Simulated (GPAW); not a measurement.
# H/Al(111): simulated STM images

What would a tunnelling microscope show on H/Al(111)?

Program: GPAW 26.7.0. Level of theory: GPAW, PAW setups; slab in vacuum, relaxation, in the first sound run; inputs show where later runs differ. Results are calculated unless marked as measured.

### Step 1. Set-up

The cell holds 5 atoms: 4 Al and 1 H. Cell: a = 2.864 Å, b = 2.864 Å, c = 21.515 Å, α = 90.0°, β = 90.0°, γ = 60.0°. Vacuum lies along c.

### Step 2. Relaxation

The atoms are relaxed first, since the surface dipole, and with it the work function, follows the positions of the outer layers. The lowest 2 atoms are held at bulk positions and keep their forces.

Contents of run.py:

```python
import json
import numpy as np
from ase import Atoms
from ase.constraints import FixAtoms
from ase.optimize import BFGS
from gpaw import GPAW, PW

slab = Atoms(
    ['Al', 'Al', 'Al', 'Al', 'H'],
    positions=[
        [0.00000, 0.00000, 7.00000],
        [1.43189, 0.82670, 9.33827],
        [2.86378, 1.65341, 11.67654],
        [0.00000, 0.00000, 14.01481],
        [2.86378, 1.65341, 14.51481]],
    cell=[[2.86378, 0.0, 0.0], [1.43189, 2.48011, 0.0], [0.0, 0.0, 21.51481]],
    pbc=[True, True, False])

slab.calc = GPAW(mode=PW(500), xc='PBE', kpts={'size': (13, 13, 1), 'gamma': True},
                 occupations={'name': 'fermi-dirac', 'width': 0.1}, nbands='200%',
                 convergence={'density': 1e-05}, maxiter=200,
                 poissonsolver={'dipolelayer': 'xy'},
                 symmetry={'tolerance': 1e-3, 'extra_ids': [1, 1, 0, 0, 0]}, txt='slab.txt')
result = {}
slab.set_constraint(FixAtoms([0, 1]))
path = []
opt = BFGS(slab, maxstep=0.2)
opt.attach(lambda: path.append((slab.get_potential_energy(), slab.positions.tolist(), slab.get_forces().tolist())))
result['relaxed'] = bool(opt.run(fmax=0.03, steps=40))
result['path'] = path
energy = slab.get_potential_energy()
fermi = slab.calc.get_fermi_level()
v = slab.calc.get_electrostatic_potential().mean((0, 1)) - fermi
n = slab.calc.get_pseudo_density().mean((0, 1))
L = slab.cell[2, 2]
z = np.arange(len(v)) * L / len(v)
low, high = slab.positions[:, 2].min(), slab.positions[:, 2].max()
below, above = np.interp([low - 4.8, high + 4.8], z, v)
slopes = [np.interp(x, z, np.gradient(v, z)) for x in (low - 4.8, high + 4.8)]
eps = np.array([[slab.calc.get_eigenvalues(k, s) for k in range(len(slab.calc.get_ibz_k_points()))]
                for s in range(slab.calc.get_number_of_spins())]) - fermi
top, bottom = eps[eps < 0].max(), eps[eps > 0].min()
dipole = slab.get_dipole_moment()[2]
print(f'energy {energy:.4f} eV, Fermi level {fermi:.4f} eV, dipole {dipole:.5f} e A')
print(f'potential 4.8 A off the faces, from the Fermi level: lower {below:.4f} eV, upper {above:.4f} eV')
print(f'slope of the potential there: lower {slopes[0]:.5f}, upper {slopes[1]:.5f} eV/A')
print(f'nearest levels on the mesh: {top:.4f} and {bottom:.4f} eV')
print('magnetic moment', round(slab.get_magnetic_moment(), 3))
result.update(energy=energy, fermi=fermi, dipole=dipole, below=below, above=above, slopes=slopes, edges=[top, bottom],
              z=z.tolist(), v=v.tolist(), n=n.tolist(), positions=slab.positions.tolist(),
              forces=slab.get_forces(apply_constraint=False).tolist(), moments=slab.get_magnetic_moments().tolist())
json.dump(result, open('result.json', 'w'))
```

The run is started by

```
> OMP_NUM_THREADS=1 OPENBLAS_NUM_THREADS=1 python run.py
```

Log:

```text
Step          Energy          fmax
BFGS:    0      -16.800782        1.343717
BFGS:    1      -16.846567        1.324882
BFGS:    2      -17.165295        0.481366
BFGS:    3      -17.182132        0.482409
BFGS:    4      -17.188512        0.393182
BFGS:    5      -17.203138        0.181865
BFGS:    6      -17.206111        0.139092
BFGS:    7      -17.206972        0.125659
BFGS:    8      -17.207909        0.150002
BFGS:    9      -17.210452        0.179937
BFGS:   10      -17.215396        0.196462
BFGS:   11      -17.223345        0.177403
BFGS:   12      -17.230883        0.121673
BFGS:   13      -17.234811        0.052492
BFGS:   14      -17.235472        0.010633
energy -17.2017 eV, Fermi level 0.9437 eV, dipole -0.00171 e A
potential 4.8 A off the faces, from the Fermi level: lower 4.1169 eV, upper 4.1598 eV
slope of the potential there: lower -0.00091, upper 0.00027 eV/A
nearest levels on the mesh: -0.0168 and 0.0130 eV
magnetic moment 0.0
```

Run time: 4.1 min. Hardware: 1 thread of Arm Neoverse V2, shared host; peak memory 0.2 GiB.

The steps of the relaxation:

| step | energy less that of the first step (eV) | largest force (eV/Å) |
| --- | --- | --- |
| 1 | 0.0000 | 1.3437 |
| 2 | -0.0455 | 1.3249 |
| 3 | -0.3644 | 0.4814 |
| 4 | -0.3807 | 0.4824 |
| 5 | -0.3872 | 0.3932 |
| 6 | -0.4021 | 0.1819 |
| 7 | -0.4050 | 0.1391 |
| 8 | -0.4058 | 0.1257 |
| 9 | -0.4066 | 0.1500 |
| 10 | -0.4090 | 0.1799 |
| 11 | -0.4137 | 0.1965 |
| 12 | -0.4216 | 0.1774 |
| 13 | -0.4296 | 0.1217 |
| 14 | -0.4338 | 0.0525 |
| 15 | -0.4346 | 0.0106 |

The atoms that moved most (Å):

| atom | dx | dy | dz | length |
| --- | --- | --- | --- | --- |
| H5 | 0.000 | 0.000 | 0.580 | 0.580 |
| Al4 | 0.000 | 0.000 | 0.037 | 0.037 |

The relaxed structure:

```cif
data_structure
_symmetry_space_group_name_H-M 'P 1'
_symmetry_Int_Tables_number 1
_cell_length_a 2.8638
_cell_length_b 2.8638
_cell_length_c 21.5148
_cell_angle_alpha 90.000
_cell_angle_beta 90.000
_cell_angle_gamma 60.000
_cell_volume 152.81
loop_
_atom_site_label
_atom_site_type_symbol
_atom_site_fract_x
_atom_site_fract_y
_atom_site_fract_z
_atom_site_occupancy
Al1 Al 0.00000 0.00000 0.32536 1
Al2 Al 0.33333 0.33333 0.43404 1
Al3 Al 0.66666 0.66667 0.54251 1
Al4 Al 0.00000 0.00000 0.65313 1
H5 H 0.66666 0.66667 0.70159 1
```

This step gave:

* dipole along the normal: -0.001705 e·Å
* levels nearest the Fermi level on the mesh: -0.01682, 0.01300 eV from the Fermi level
* upper work function: 4.160 eV
* lower work function: 4.117 eV

The electrostatic potential energy of an electron (without an applied field's), less the Fermi level, planar mean oscillates, so the rows of the table below give means over windows of 1 Å about each position, cut where the curve ends. Its maxima inside the range that stand out by 2 % of the span (Å: eV): 8.2: -0.476, 10.5: -0.539, 12.9: -0.108. Its minima: 7.0: -15.9, 9.3: -15.9, 11.7: -15.9, 14.0: -16.2.

Table of electrostatic potential energy of an electron (without an applied field's), less the Fermi level, planar mean by z; means over each step:

| z (Å) | electrostatic potential energy of an electron (without an applied field's), less the Fermi level, planar mean (eV) |
| --- | --- |
| 0 | 4.13 |
| 1 | 4.12 |
| 2 | 4.12 |
| 3 | 4.11 |
| 4 | 4.08 |
| 5 | 3.63 |
| 6 | -0.878 |
| 7 | -12.6 |
| 8 | -2.33 |
| 9 | -10.4 |
| 10 | -5.82 |
| 11 | -5.65 |
| 12 | -10.5 |
| 13 | -1.80 |
| 14 | -12.9 |
| 15 | -3.53 |
| 16 | 3.24 |
| 17 | 4.10 |
| 18 | 4.16 |
| 19 | 4.16 |
| 20 | 4.16 |
| 21 | 4.16 |

The pseudo valence density, planar mean oscillates, so the rows of the table below give means over windows of 1 Å about each position, cut where the curve ends. Its maxima inside the range that stand out by 2 % of the span (Å: e/Å³): 6.5: 0.188, 7.5: 0.199, 8.8: 0.201, 9.8: 0.199, 11.1: 0.203, 12.1: 0.192, 13.4: 0.200, 15.0: 0.261. Its minima: 6.9: 0.149, 8.1: 0.176, 9.4: 0.145, 10.6: 0.177, 11.7: 0.141, 12.9: 0.175, 14.0: 0.140.

The pseudo valence density, planar mean by z; means over each step:

| z (Å) | pseudo valence density, planar mean (e/Å³) |
| --- | --- |
| 2 | 1.0e-5 |
| 3 | 1.2e-4 |
| 4 | 0.00144 |
| 5 | 0.0163 |
| 6 | 0.109 |
| 7 | 0.171 |
| 8 | 0.184 |
| 9 | 0.177 |
| 10 | 0.185 |
| 11 | 0.187 |
| 12 | 0.172 |
| 13 | 0.183 |
| 14 | 0.178 |
| 15 | 0.222 |
| 16 | 0.0422 |
| 17 | 0.00241 |
| 18 | 1.6e-4 |
| 19 | 1.2e-5 |

The relaxation lowered the energy of the cell by 0.435 eV (energies extrapolated to zero smearing; the optimiser's log prints free energies). The largest force left on a free atom is 0.011 eV/Å.

### Step 3. The slab's potential

The work function is the vacuum plateau of the electrostatic potential less the Fermi level; a dipole layer lets the two faces have plateaus of their own.

This step: GPAW, PAW setups; slab in vacuum (GPAW 26.7.0).

run.py: that of step 2 with these lines changed.

```diff
@@ -3,4 +3,3 @@
 from ase import Atoms
-from ase.constraints import FixAtoms
-from ase.optimize import BFGS
+from ase.dft.stm import STM
 from gpaw import GPAW, PW
@@ -12,5 +11,5 @@
         [1.43189, 0.82670, 9.33827],
-        [2.86378, 1.65341, 11.67654],
-        [0.00000, 0.00000, 14.01481],
-        [2.86378, 1.65341, 14.51481]],
+        [2.86378, 1.65341, 11.67192],
+        [-0.00000, -0.00000, 14.05205],
+        [2.86378, 1.65341, 15.09449]],
     cell=[[2.86378, 0.0, 0.0], [1.43189, 2.48011, 0.0], [0.0, 0.0, 21.51481]],
@@ -22,10 +21,4 @@
                  poissonsolver={'dipolelayer': 'xy'},
-                 symmetry={'tolerance': 1e-3, 'extra_ids': [1, 1, 0, 0, 0]}, txt='slab.txt')
+                 symmetry={'tolerance': 1e-3}, txt='slab.txt')
 result = {}
-slab.set_constraint(FixAtoms([0, 1]))
-path = []
-opt = BFGS(slab, maxstep=0.2)
-opt.attach(lambda: path.append((slab.get_potential_energy(), slab.positions.tolist(), slab.get_forces().tolist())))
-result['relaxed'] = bool(opt.run(fmax=0.03, steps=40))
-result['path'] = path
 energy = slab.get_potential_energy()
@@ -51,2 +44,16 @@
               forces=slab.get_forces(apply_constraint=False).tolist(), moments=slab.get_magnetic_moments().tolist())
+
+# Images need the states of the whole zone, up to time reversal
+slab.calc = slab.calc.fixed_density(symmetry={'point_group': False}, txt='states.txt', nbands='320%',
+                                    convergence={'bands': 'CBM+2.3'})
+stm = STM(slab)
+result['stm'] = []
+for bias in [-1.5, 2.0]:
+    height = high + 3.5
+    current = stm.get_averaged_current(bias, height)
+    x, y, h = stm.scan(bias, current)
+    i, f = divmod(height / L * stm.ldos.shape[2], 1)
+    I = abs((1 - f) * stm.ldos[:, :, int(i)] + f * stm.ldos[:, :, int(i) + 1])
+    print(f'bias {bias} V: mean current at 3.5 A {current:.4e}, corrugation {np.ptp(h):.4f} A')
+    result['stm'].append(dict(bias=bias, current=current, h=(h - high).tolist(), I=I.tolist()))
 json.dump(result, open('result.json', 'w'))
```

Log:

```text
energy -17.2017 eV, Fermi level 0.9437 eV, dipole -0.00171 e A
potential 4.8 A off the faces, from the Fermi level: lower 4.1169 eV, upper 4.1598 eV
slope of the potential there: lower -0.00091, upper 0.00027 eV/A
nearest levels on the mesh: -0.0168 and 0.0130 eV
magnetic moment 0.0
bias -1.5 V: mean current at 3.5 A 9.7671e-06, corrugation 0.0191 A
bias 2.0 V: mean current at 3.5 A 4.7267e-05, corrugation 0.0116 A
```

Run time: 68 s. Hardware: 1 thread; peak memory 0.4 GiB.

Numbers from this step:

| Quantity | Value |
| --- | --- |
| dipole along the normal | -0.001707 e·Å |
| corrugation -1.5 | 0.01915 Å |
| corrugation 2 | 0.01160 Å |

The electrostatic potential energy of an electron (without an applied field's), less the Fermi level, planar mean oscillates, so the rows of the table below give means over windows of 1 Å about each position, cut where the curve ends. Its maxima inside the range that stand out by 2 % of the span (Å: eV): 8.2: -0.476, 10.5: -0.539, 12.9: -0.108. Its minima: 7.0: -15.9, 9.3: -15.9, 11.7: -15.9, 14.0: -16.2.

The electrostatic potential energy of an electron (without an applied field's), less the Fermi level, planar mean by z; means over each step:

z (Å), electrostatic potential energy of an electron (without an applied field's), less the Fermi level, planar mean (eV) and a bar from the least value:
```
        0        4.1 ##############################
        1        4.1 ##############################
        2        4.1 ##############################
        3        4.1 ##############################
        4        4.1 ##############################
        5        3.6 #############################
        6       -0.9 #####################
        7      -12.6 #
        8       -2.3 ###################
        9      -10.4 ####
       10       -5.8 ############
       11       -5.7 #############
       12      -10.5 ####
       13       -1.8 ####################
       14      -12.9 
       15       -3.5 #################
       16        3.2 ############################
       17        4.1 ##############################
       18        4.2 ##############################
       19        4.2 ##############################
       20        4.2 ##############################
       21        4.2 ##############################
```

The pseudo valence density, planar mean oscillates, so the rows of the table below give means over windows of 1 Å about each position, cut where the curve ends. Its maxima inside the range that stand out by 2 % of the span (Å: e/Å³): 6.5: 0.188, 7.5: 0.199, 8.8: 0.201, 9.8: 0.199, 11.1: 0.203, 12.1: 0.192, 13.4: 0.200, 15.0: 0.261. Its minima: 6.9: 0.149, 8.1: 0.176, 9.4: 0.145, 10.6: 0.177, 11.7: 0.141, 12.9: 0.175, 14.0: 0.140.

The pseudo valence density, planar mean by z; means over each step:

z (Å), pseudo valence density, planar mean (e/Å³) and a bar:
```
        2      0.000 
        3      0.000 
        4      0.001 
        5      0.016 ##
        6      0.109 ###############
        7      0.171 #######################
        8      0.184 #########################
        9      0.177 ########################
       10      0.185 #########################
       11      0.187 #########################
       12      0.172 #######################
       13      0.183 #########################
       14      0.178 ########################
       15      0.222 ##############################
       16      0.042 ######
       17      0.002 
       18      0.000 
       19      0.000
```

Tip height over the top atom over a1 and a2. Sample bias -1.5 V, constant current at the mean current 3.5 Å over the top atom.

Ten even steps from '0' (3.489 Å) to '9' (3.508 Å):
```
335676678766765
434688889988886
544578899999887
543456899999986
543345689999986
643234679999997
753113578999998
764101467789987
654200245668886
543100013456886
543100001345787
543211211234566
443333443333445
334444565444433
334555677655543
```
Columns: a1 from 0 to 0.933; rows upwards: a2 from 0 to 0.933.

Local density of states summed over the bias window over a1 and a2. Sample bias -1.5 V, constant height 3.5 Å over the top atom.

Values in units of 1e-6 arbitrary, 15 rows by 15 columns:
```
 9.7  9.7  9.7  9.8  9.8  9.8  9.8  9.9  9.9  9.9  9.8  9.8  9.8  9.8  9.7
 9.7  9.7  9.7  9.8  9.9  9.9  9.9  9.9  9.9  9.9  9.9  9.9  9.9  9.9  9.8
 9.8  9.7  9.7  9.8  9.8  9.9  9.9 10.0 10.0 10.0 10.0 10.0  9.9  9.9  9.8
 9.8  9.7  9.7  9.7  9.8  9.8  9.9 10.0 10.0 10.0 10.0 10.0 10.0  9.9  9.8
 9.8  9.7  9.6  9.6  9.7  9.8  9.8  9.9 10.0 10.0 10.0 10.0 10.0  9.9  9.8
 9.8  9.7  9.6  9.6  9.6  9.7  9.8  9.9  9.9 10.0 10.0 10.0 10.0  9.9  9.9
 9.8  9.8  9.7  9.6  9.6  9.7  9.8  9.8  9.9  9.9 10.0 10.0 10.0  9.9  9.9
 9.8  9.8  9.7  9.6  9.5  9.6  9.7  9.8  9.8  9.9  9.9 10.0 10.0  9.9  9.9
 9.8  9.8  9.7  9.6  9.5  9.5  9.6  9.7  9.8  9.8  9.8  9.9  9.9  9.9  9.8
 9.8  9.7  9.7  9.6  9.5  9.5  9.5  9.6  9.7  9.7  9.8  9.8  9.9  9.9  9.8
 9.8  9.7  9.6  9.6  9.5  9.5  9.5  9.5  9.6  9.6  9.7  9.8  9.8  9.9  9.8
 9.8  9.7  9.6  9.6  9.6  9.6  9.6  9.6  9.6  9.6  9.6  9.7  9.8  9.8  9.8
 9.7  9.7  9.7  9.6  9.6  9.7  9.7  9.7  9.7  9.6  9.6  9.7  9.7  9.7  9.7
 9.7  9.7  9.7  9.7  9.7  9.7  9.8  9.8  9.8  9.7  9.7  9.7  9.7  9.7  9.7
 9.7  9.7  9.7  9.8  9.8  9.8  9.8  9.8  9.8  9.8  9.8  9.8  9.8  9.7  9.7
```
Columns: a1 from 0 to 0.933; rows upwards: a2 from 0 to 0.933.

Tip height over the top atom over a1 and a2. Sample bias 2 V, constant current at the mean current 3.5 Å over the top atom.

Ten even steps from '0' (3.492 Å) to '9' (3.503 Å):
```
999999888889999
999999999999999
999999999999999
877789999999999
765567899999998
754445789999998
753223578999998
753101357899998
753100135789998
753100013579999
864200002468999
975421112457999
997543333457999
999765555567999
999987777778999
```
Columns: a1 from 0 to 0.933; rows upwards: a2 from 0 to 0.933.

Local density of states summed over the bias window over a1 and a2. Sample bias 2 V, constant height 3.5 Å over the top atom.

Ten even steps from '_' (4.66 × 1e-5 arbitrary) to '@' (4.76 × 1e-5 arbitrary):
```
@@@@@@@@@@%%%%######%%%%@@@@@@
@@@@@@@@@@@@@@%%%%%%%%@@@@@@@@
%%%%%%%%@@@@@@@@@@@@@@@@@@@@@@
##########%%@@@@@@@@@@@@@@@@%%
##**++++**##%%%%@@@@@@@@@@%%%%
**++======++**##%%@@@@@@@@%%##
**++--::::--++**##%%@@@@@@%%##
**++--......--++**##%%@@@@%%##
**++--..____..--++**%%@@@@@@%%
##++--..______..--++##%%@@@@%%
##**==::..____..::==**##@@@@@@
%%##++==::......::==++##%%@@@@
@@%%##++==--------==++##%%@@@@
@@@@%%##**++++++++++**##%%@@@@
@@@@@@%%####********####%%@@@@
```
Columns: a1 from 0 to 0.933; rows upwards: a2 from 0 to 0.933.

Force by atom:

| atom | x (eV/Å) | y (eV/Å) | z (eV/Å) | size |
| --- | --- | --- | --- | --- |
| Al1 | 0.0000 | 0.0000 | -0.0616 | 0.0616 |
| Al2 | 0.0000 | 0.0000 | 0.0611 | 0.0611 |
| Al3 | 0.0000 | 0.0000 | 0.0106 | 0.0106 |
| Al4 | 0.0000 | 0.0000 | -0.0044 | 0.0044 |
| H5 | 0.0000 | 0.0000 | -0.0057 | 0.0057 |

The potential is flat to 9.1e-4 eV/Å where it is read, so the vacuum is wide enough.

### Step 4. A changed run

One more run, with changed settings.

run.py: that of step 3 with these lines changed.

```diff
@@ -3,3 +3,2 @@
 from ase import Atoms
-from ase.dft.stm import STM
 from gpaw import GPAW, PW
@@ -17,5 +16,5 @@
 
-slab.calc = GPAW(mode=PW(500), xc='PBE', kpts={'size': (13, 13, 1), 'gamma': True},
+slab.calc = GPAW(mode=PW(100), xc='PBE', kpts={'size': (13, 13, 1), 'gamma': True},
                  occupations={'name': 'fermi-dirac', 'width': 0.1}, nbands='200%',
-                 convergence={'density': 1e-05}, maxiter=200,
+                 convergence={'density': 1e-05}, maxiter=75,
                  poissonsolver={'dipolelayer': 'xy'},
@@ -44,16 +43,2 @@
               forces=slab.get_forces(apply_constraint=False).tolist(), moments=slab.get_magnetic_moments().tolist())
-
-# Images need the states of the whole zone, up to time reversal
-slab.calc = slab.calc.fixed_density(symmetry={'point_group': False}, txt='states.txt', nbands='320%',
-                                    convergence={'bands': 'CBM+2.3'})
-stm = STM(slab)
-result['stm'] = []
-for bias in [-1.5, 2.0]:
-    height = high + 3.5
-    current = stm.get_averaged_current(bias, height)
-    x, y, h = stm.scan(bias, current)
-    i, f = divmod(height / L * stm.ldos.shape[2], 1)
-    I = abs((1 - f) * stm.ldos[:, :, int(i)] + f * stm.ldos[:, :, int(i) + 1])
-    print(f'bias {bias} V: mean current at 3.5 A {current:.4e}, corrugation {np.ptp(h):.4f} A')
-    result['stm'].append(dict(bias=bias, current=current, h=(h - high).tolist(), I=I.tolist()))
 json.dump(result, open('result.json', 'w'))
```

Log:

```text
energy -17.0379 eV, Fermi level 0.9884 eV, dipole 0.00168 e A
potential 4.8 A off the faces, from the Fermi level: lower 4.1068 eV, upper 4.1362 eV
slope of the potential there: lower 0.00238, upper 0.00436 eV/A
nearest levels on the mesh: -0.0594 and 0.0017 eV
magnetic moment 0.0
```

Wall time 4.1 s (1 thread); peak memory 0.12 GiB.

The run finished. A setting was moved off its sound value on purpose, so it serves as a test and not as the result.

The fault put into the input: a cutoff far too low (ecut = 100).

Side by side:

| quantity | this run | sound run | difference |
| --- | --- | --- | --- |
| upper work function (eV) | 4.1362 | 4.1598 | -0.0236 |
| lower work function (eV) | 4.1068 | 4.1169 | -0.0102 |

### Step 5. Results

```json
{
 "work function, upper and lower face": "4.160 and 4.117 eV",
 "dipole along the normal": "-0.00171 e Å",
 "corrugation at -1.5 V": "0.0191 Å",
 "corrugation at 2 V": "0.0116 Å"
}
```

In words: In GPAW's constant-current maps the tip height varies by under 0.05 Å at every bias shown (0.019 Å at most), which is near the numerical ripple of the maps: an s-wave tip would see an almost flat surface. Negative sample bias images filled states, positive bias empty ones. The images are of Tersoff-Hamann type: an s-wave tip, no tip-sample forces, heights closer than in a microscope. The cell of 7.10 Å² holds one H, started on one chosen site; other sites and coverages weren't tried. The small printed dipole stands for a step of 43 meV from the lower to the upper face, and the probes find 43 meV; values this small are near the numerical noise of both. The in-plane lattice was kept as typed, which isn't the functional's own and leaves some strain; spin-orbit coupling and temperature are left out.

[Logs are printed without paths, hosts, clocks, repeated set-up lines and the standing remarks that a program may print on its own settings, such as how far it seeks lower states.]

[Hosts, paths, dates, database ids (printed as entryN), source tags and the programs' standing remarks are cut or masked in the printed files.]
